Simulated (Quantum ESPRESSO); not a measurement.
## Band extrema and thermoelectric coefficients of KScS2 (invented, CuAu-ordered zincblende type)

Aim: where do the bands of KScS2 (invented, CuAu-ordered zincblende type) have their extrema, how heavy are electrons and holes, and what Seebeck coefficient follows?

Main program and level: Quantum ESPRESSO 7.5; DFT PBE, scalar-relativistic, plane waves, GBRV ultrasoft pseudopotentials.

### Step 1. The structure

Symmetry: P-4m2, No. 115, tetragonal system. Conventional cell: a = 4.679 Å, b = 4.679 Å, c = 6.616 Å, α = 90.00°, β = 90.00°, γ = 90.00°. K has 4 S at 2.87 Å nearest. Nearest to Sc lie 4 S at 2.87 Å. S has 2 K at 2.87 Å and 2 Sc at 2.87 Å nearest. Farther neighbours and most contacts between anions are not listed.

### Step 2. A first look on a coarse mesh

A coarse mesh with broad smearing shows cheaply whether there is a gap and how far the cell is from rest. The later settings follow from it.

The input, probe.in:

```
 &control
    calculation='scf',
    prefix='x',
    outdir='./tmp',
    pseudo_dir='./pseudo',
    tprnfor=.true.,
    tstress=.true.,
    verbosity='high',
 /
 &system
    ibrav=0,
    nat=4,
    ntyp=3,
    ecutwfc=40.0,
    ecutrho=240.0,
    occupations='smearing',
    smearing='gaussian',
    degauss=0.01,
 /
 &electrons
    conv_thr=1.0d-07,
    mixing_beta=0.7,
    electron_maxstep=100,
 /
ATOMIC_SPECIES
 K      39.0983  K.upf
 Sc     44.9559  Sc.upf
 S      32.0600  S.upf
CELL_PARAMETERS angstrom
     4.678530000    0.000000000    0.000000000
     0.000000000    4.678530000    0.000000000
     0.000000000    0.000000000    6.616430000
ATOMIC_POSITIONS crystal
 K      0.000000000   0.000000000   0.000000000
 Sc     0.500000000   0.500000000   0.500000000
 S      0.000000000   0.500000000   0.250000000
 S      0.500000000   0.000000000   0.750000000
K_POINTS automatic
 4 4 4 0 0 0
```

Run with:

```console
$ OMP_NUM_THREADS=1 mpirun -n 4 pw.x -nk 4 -in probe.in > probe.out
```

Log:

```text
Program PWSCF v.7.5

     This program is part of the open-source Quantum ESPRESSO suite
     for quantum simulation of materials; please cite
         "P. Giannozzi et al., J. Phys.:Condens. Matter 21 395502 (2009);
         "P. Giannozzi et al., J. Phys.:Condens. Matter 29 465901 (2017);
         "P. Giannozzi et al., J. Chem. Phys. 152 154105 (2020);
     in publications or presentations arising from this work. More details at

     Message from routine setup:
     using ibrav=0 with symmetry is DISCOURAGED, use correct ibrav instead

     G-vector sticks info
     --------------------
     sticks:   dense  smooth     PW     G-vecs:    dense   smooth      PW
     Sum        1481     989    293                61477    33375    5431

     Using Slab Decomposition

     bravais-lattice index     =            0
     lattice parameter (alat)  =       8.8411  a.u.
     unit-cell volume          =     977.3253 (a.u.)^3
     number of atoms/cell      =            4
     number of atomic types    =            3
     number of electrons       =        32.00
     number of Kohn-Sham states=           20
     kinetic-energy cutoff     =      40.0000  Ry
     charge density cutoff     =     240.0000  Ry
     scf convergence threshold =      1.0E-07
     mixing beta               =       0.7000
     number of iterations used =            8  plain     mixing
     Exchange-correlation=  SLA  PW   PBX  PBC
                           (   1   4   3   4   0   0   0)

     celldm(1)=   8.841140  celldm(2)=   0.000000  celldm(3)=   0.000000
     celldm(4)=   0.000000  celldm(5)=   0.000000  celldm(6)=   0.000000

     crystal axes: (cart. coord. in units of alat)
               a(1) = (   1.000000   0.000000   0.000000 )
               a(2) = (   0.000000   1.000000   0.000000 )
               a(3) = (   0.000000   0.000000   1.414211 )

     reciprocal axes: (cart. coord. in units 2 pi/alat)
               b(1) = (  1.000000  0.000000  0.000000 )
               b(2) = (  0.000000  1.000000  0.000000 )
               b(3) = (  0.000000  0.000000  0.707108 )

     PseudoPot. # 1 for K  read from file:
     ./pseudo/K.upf
     Pseudo is Ultrasoft + core correction, Zval =  9.0
     Using radial grid of  841 points,  6 beta functions with:
                l(1) =   0
                l(2) =   0
                l(3) =   1
                l(4) =   1
                l(5) =   2
                l(6) =   2
     Q(r) pseudized with  6 coefficients,  rinner =    1.500   1.500   1.500
                                                       1.500   1.500

     PseudoPot. # 2 for Sc read from file:
     ./pseudo/Sc.upf
     Pseudo is Ultrasoft + core correction, Zval = 11.0
     Using radial grid of  849 points,  6 beta functions with:
                l(1) =   0
                l(2) =   0
                l(3) =   1
                l(4) =   1
                l(5) =   2
                l(6) =   2
     Q(r) pseudized with  6 coefficients,  rinner =    1.200   1.200   1.200
                                                       1.200   1.200

     PseudoPot. # 3 for S  read from file:
     ./pseudo/S.upf
     Pseudo is Ultrasoft + core correction, Zval =  6.0
     Using radial grid of  907 points,  6 beta functions with:
                l(1) =   0
                l(2) =   0
                l(3) =   1
                l(4) =   1
                l(5) =   2
                l(6) =   2
     Q(r) pseudized with  8 coefficients,  rinner =    1.300   1.300   1.300
                                                       1.300   1.300

     atomic species   valence    mass     pseudopotential
     K                 9.00    39.09830     K ( 1.00)
     Sc               11.00    44.95590     Sc( 1.00)
     S                 6.00    32.06000     S ( 1.00)

      8 Sym. Ops. (no inversion) found

                                    s                        frac. trans.

      isym =  1     identity

 cryst.   s( 1) = (     1          0          0      )
                  (     0          1          0      )
                  (     0          0          1      )

 cart.    s( 1) = (  1.0000000  0.0000000  0.0000000 )
                  (  0.0000000  1.0000000  0.0000000 )
                  (  0.0000000  0.0000000  1.0000000 )

      isym =  2     180 deg rotation - cart. axis [0,0,1]

 cryst.   s( 2) = (    -1          0          0      )
                  (     0         -1          0      )
                  (     0          0          1      )

 cart.    s( 2) = ( -1.0000000  0.0000000  0.0000000 )
                  (  0.0000000 -1.0000000  0.0000000 )
                  (  0.0000000  0.0000000  1.0000000 )

      isym =  3     180 deg rotation - cart. axis [1,1,0]

 cryst.   s( 3) = (     0          1          0      )
                  (     1          0          0      )
                  (     0          0         -1      )

 cart.    s( 3) = (  0.0000000  1.0000000  0.0000000 )
                  (  1.0000000  0.0000000  0.0000000 )
                  (  0.0000000  0.0000000 -1.0000000 )

      isym =  4     180 deg rotation - cart. axis [1,-1,0]

 cryst.   s( 4) = (     0         -1          0      )
                  (    -1          0          0      )
                  (     0          0         -1      )

 cart.    s( 4) = (  0.0000000 -1.0000000  0.0000000 )
                  ( -1.0000000  0.0000000  0.0000000 )
                  (  0.0000000  0.0000000 -1.0000000 )

      isym =  5     inv. 180 deg rotation - cart. axis [0,1,0]

 cryst.   s( 5) = (     1          0          0      )
[...]
cart.    s( 5) = (  1.0000000  0.0000000  0.0000000 )
[...]
isym =  6     inv. 180 deg rotation - cart. axis [1,0,0]

 cryst.   s( 6) = (    -1          0          0      )
[...]
cart.    s( 6) = ( -1.0000000  0.0000000  0.0000000 )
[...]
isym =  7     inv.  90 deg rotation - cart. axis [0,0,-1]

 cryst.   s( 7) = (     0          1          0      )
                  (    -1          0          0      )
                  (     0          0         -1      )

 cart.    s( 7) = (  0.0000000 -1.0000000  0.0000000 )
                  (  1.0000000  0.0000000  0.0000000 )
                  (  0.0000000  0.0000000 -1.0000000 )

      isym =  8     inv.  90 deg rotation - cart. axis [0,0,1]

 cryst.   s( 8) = (     0         -1          0      )
                  (     1          0          0      )
                  (     0          0         -1      )

 cart.    s( 8) = (  0.0000000  1.0000000  0.0000000 )
                  ( -1.0000000  0.0000000  0.0000000 )
[...]
occupation numbers
[...]
0.0000   0.0000   0.0000   0.0000

          k = 0.0000-0.5000 0.1768 (  4166 PWs)   bands (ev):

[...]
3.6091   3.8644   3.9227   4.1974

     occupation numbers
[...]
0.0000   0.0000   0.0000   0.0000

          k = 0.0000-0.5000-0.3536 (  4120 PWs)   bands (ev):

[...]
occupation numbers
[...]
k = 0.2500 0.2500 0.0000 (  4205 PWs)   bands (ev):

[...]
occupation numbers
[...]
k = 0.2500 0.2500 0.1768 (  4173 PWs)   bands (ev):

[...]
occupation numbers
[...]
k = 0.2500 0.2500-0.3536 (  4170 PWs)   bands (ev):

[...]
occupation numbers
[...]
k = 0.2500-0.5000 0.0000 (  4170 PWs)   bands (ev):

[...]
occupation numbers
[...]
k = 0.2500-0.5000 0.1768 (  4184 PWs)   bands (ev):

[...]
occupation numbers
[...]
k = 0.2500-0.5000-0.3536 (  4184 PWs)   bands (ev):

[...]
3.5501   3.6381   3.8415   4.0589

     occupation numbers
[...]
0.0000   0.0000   0.0000   0.0000

          k =-0.5000-0.5000 0.0000 (  4200 PWs)   bands (ev):

[...]
3.5081   3.5081   3.7209   4.0062

     occupation numbers
[...]
0.0000   0.0000   0.0000   0.0000

          k =-0.5000-0.5000 0.1768 (  4196 PWs)   bands (ev):

   -48.6391 -27.2143 -27.1389 -27.1389 -26.2542 -10.1335 -10.1335  -9.8368
    -8.1702  -8.1702  -0.1728   0.4891   0.6967   1.1375   1.1375   1.5191
     3.4929   3.4929   3.7263   3.9307

     occupation numbers
     1.0000   1.0000   1.0000   1.0000   1.0000   1.0000   1.0000   1.0000
     1.0000   1.0000   1.0000   1.0000   1.0000   1.0000   1.0000   1.0000
     0.0000   0.0000   0.0000   0.0000

          k =-0.5000-0.5000-0.3536 (  4240 PWs)   bands (ev):

   -48.6391 -27.2143 -27.1389 -27.1389 -26.2542 -10.1331 -10.1331  -9.8379
    -8.1715  -8.1715   0.0060   0.2852   0.9351   1.1283   1.1283   1.2298
     3.4786   3.4786   3.7357   3.8590

     occupation numbers
     1.0000   1.0000   1.0000   1.0000   1.0000   1.0000   1.0000   1.0000
     1.0000   1.0000   1.0000   1.0000   1.0000   1.0000   1.0000   1.0000
     0.0000   0.0000   0.0000   0.0000

     the Fermi energy is     2.4434 ev

!    total energy              =    -199.81054060 Ry
     estimated scf accuracy    <       0.00000005 Ry
     smearing contrib. (-TS)   =      -0.00000000 Ry
     internal energy E=F+TS    =    -199.81054060 Ry

     The total energy is F=E-TS. E is the sum of the following terms:
     one-electron contribution =    -100.88185846 Ry
     hartree contribution      =      55.62666723 Ry
     xc contribution           =     -39.06088040 Ry
     ewald contribution        =    -115.49446895 Ry

     convergence has been achieved in  27 iterations

     Forces acting on atoms (cartesian axes, Ry/au):

     atom    1 type  1   force =     0.00000000    0.00000000    0.00000000
     atom    2 type  2   force =     0.00000000    0.00000000    0.00000000
     atom    3 type  3   force =     0.00000000    0.00000000    0.10617294
     atom    4 type  3   force =     0.00000000    0.00000000   -0.10617294
     The non-local contrib.  to forces
     atom    1 type  1   force =     0.00000000    0.00000000    0.00000000
     atom    2 type  2   force =     0.00000000    0.00000000    0.00000000
     atom    3 type  3   force =     0.00000000    0.00000000    0.22249590
     atom    4 type  3   force =     0.00000000    0.00000000   -0.22249590
     The ionic contribution  to forces
     atom    1 type  1   force =    -0.00000000    0.00000000   -0.00000000
     atom    2 type  2   force =     0.00000000    0.00000000   -0.00000000
     atom    3 type  3   force =    -0.00000000    0.00000000   -0.72419710
     atom    4 type  3   force =    -0.00000000   -0.00000000    0.72419710
     The local contribution  to forces
     atom    1 type  1   force =     0.00000000    0.00000000    0.00000000
     atom    2 type  2   force =     0.00000000    0.00000000    0.00000000
     atom    3 type  3   force =     0.00000000    0.00000000    0.62040177
     atom    4 type  3   force =     0.00000000   -0.00000000   -0.62040177
     The core correction contribution to forces
[...]
The Hubbard contrib.    to forces
     atom    1 type  1   force =     0.00000000    0.00000000    0.00000000
     atom    2 type  2   force =     0.00000000    0.00000000    0.00000000
     atom    3 type  3   force =     0.00000000    0.00000000    0.00000000
     atom    4 type  3   force =     0.00000000    0.00000000    0.00000000
     The SCF correction term to forces
     atom    1 type  1   force =    -0.00000000    0.00000000   -0.00000000
     atom    2 type  2   force =     0.00000000    0.00000000   -0.00000000
     atom    3 type  3   force =     0.00000000   -0.00000000    0.00003697
     atom    4 type  3   force =     0.00000000   -0.00000000   -0.00003697

     Total force =     0.150151     Total SCF correction =     0.000052

     Computing stress (Cartesian axis) and pressure

          total   stress  (Ry/bohr**3)                   (kbar)     P=      -53.93
  -0.00038774  -0.00000000   0.00000000          -57.04       -0.00        0.00
  -0.00000000  -0.00038774   0.00000000           -0.00      -57.04        0.00
   0.00000000   0.00000000  -0.00032442            0.00        0.00      -47.72

     kinetic stress (kbar)   4564.94     -0.00      0.00
                               -0.00   4564.94      0.00
                                0.00      0.00   4557.33

     local   stress (kbar)  -3316.87     -0.00     -0.00
                               -0.00  -3316.87     -0.00
                               -0.00     -0.00  -3149.09

     nonloc. stress (kbar)   3219.44     -0.00      0.00
                               -0.00   3219.44      0.00
                                0.00      0.00   3210.45

     hartree stress (kbar)   2815.57      0.00      0.00
                                0.00   2815.57     -0.00
                                0.00     -0.00   2741.67

     exc-cor stress (kbar)   -157.71     -0.00     -0.00
                               -0.00   -157.71     -0.00
                               -0.00     -0.00   -158.09

     corecor stress (kbar)  -1410.39      0.00      0.00
                                0.00  -1410.39     -0.00
                                0.00     -0.00  -1410.06

     ewald   stress (kbar)  -5772.03      0.00      0.00
                                0.00  -5772.03      0.00
                                0.00      0.00  -5839.95

     hubbard stress (kbar)      0.00      0.00      0.00
                                0.00      0.00      0.00
                                0.00      0.00      0.00

     DFT-D   stress (kbar)      0.00      0.00      0.00
[...]
XDM     stress (kbar)      0.00      0.00      0.00
[...]
dft-nl  stress (kbar)      0.00      0.00      0.00
                                0.00      0.00      0.00
                                0.00      0.00      0.00

     TS-vdW  stress (kbar)      0.00      0.00      0.00
                                0.00      0.00      0.00
                                0.00      0.00      0.00

     MDB     stress (kbar)      0.00      0.00      0.00
                                0.00      0.00      0.00
                                0.00      0.00      0.00

     3D-RISM stress (kbar)      0.00      0.00      0.00
                                0.00      0.00      0.00
                                0.00      0.00      0.00

     Writing all to output data dir ./tmp/x.save/ :
     XML data file, charge density, pseudopotentials, collected wavefunctions

   JOB DONE.
```

It took 25 s on 4 MPI ranks of Arm Neoverse V2, shared host; peak memory 0.13 GiB.

A gap read on the k-mesh alone can miss the band edges.

This step gave:

| Quantity | Value |
| --- | --- |
| free energy | -2718.5609 eV |
| energy per atom | -679.6402 eV |
| volume per atom | 36.21 Å³ |
| pressure | -5.393 GPa |
| gap on the ground-state mesh | 1.749 eV |

Force by atom:

| atom | x (eV/Å) | y (eV/Å) | z (eV/Å) | size |
| --- | --- | --- | --- | --- |
| K1 | 0.00 | 0.00 | 0.00 | 0.00 |
| Sc2 | 0.00 | 0.00 | 0.00 | 0.00 |
| S3 | 0.00 | 0.00 | 2.73 | 2.73 |
| S4 | 0.00 | 0.00 | -2.73 | 2.73 |

The cell starts stretched (-5.4 GPa), and the mesh shows a gap of 1.75 eV.

(Continued in part 2 of 7.)

[Launcher and loader lines and one remark on files are left out of these logs.]

[Logs are printed without paths, hosts, clocks, repeated set-up lines and the standing remarks that a program may print on its own settings, such as how far it seeks lower states.]

[Hosts, paths, dates, database ids (printed as entryN), source tags and the programs' standing remarks are cut or masked in the printed files.]
